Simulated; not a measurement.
Two G0W0 runs on PtSeS (1T monolayer).

The cell holds 3 atoms: 1 Pt, 1 S and 1 Se. Its edges and angles: a = 3.593 Å, b = 3.593 Å, c = 28.200 Å, α = 90.0°, β = 90.0°, γ = 120.0°. Vacuum lies along c.

```xyz
3
Lattice="3.5928 0.0000 0.0000 -1.7964 3.1114 0.0000 0.0000 0.0000 28.2000" Properties=species:S:1:pos:R:3
Pt    0.0000    0.0000   14.1667
S     0.0000    2.0743   15.3520
Se    1.7964    1.0371   12.8480
```

The structure was relaxed with LDA. The runs that relaxed it are not among those shown. Spin-orbit coupling is left out unless a run names it.

The first (start LDA, 6×6×1 mesh, 375 empty bands, screening to 65 eV, PAW set soft_1 files; 4 threads of Arm Neoverse V2, shared host) gave, on its mesh: starting gap 1.68 eV, G0W0 gap 2.64 eV, mean of 1 + 4πα/V (set by the cell height) 3.05, 2.9 min.

The second gave: starting gap 1.68 eV, G0W0 gap 2.60 eV, mean of 1 + 4πα/V (set by the cell height) 3.11, 38 s.

What was changed in the input? Choose among start, files, mesh, bands and cutoff, frequency model or another key.

Changed: empty bands from 375 to 154 and screening cutoff (eV) from 65.0 to 36. The starting gap stayed, which rules out the functional and points to the GW step. Other changes could give like numbers; this is the one that was made.

Limits: not at the basis limit; coarse mesh for a sheet; no spin polarisation; d states lean on the start; no spin-orbit coupling.

[Paths, hosts, dates, memory and timing lines, banners, echoed tables and standing remarks are left out of the program output.]

[Logs are printed without paths, hosts, clocks, repeated set-up lines and the standing remarks that a program may print on its own settings, such as how far it seeks lower states.]

[Runs of the session that timed out or met a known fault of the program may be left out.]

[Cells called generated may have been cut or substituted from an entry of the Crystallography Open Database or the Materials Project.]

[Hosts, paths, dates, database ids (printed as entryN), source tags and the programs' standing remarks are cut or masked in the printed files.]
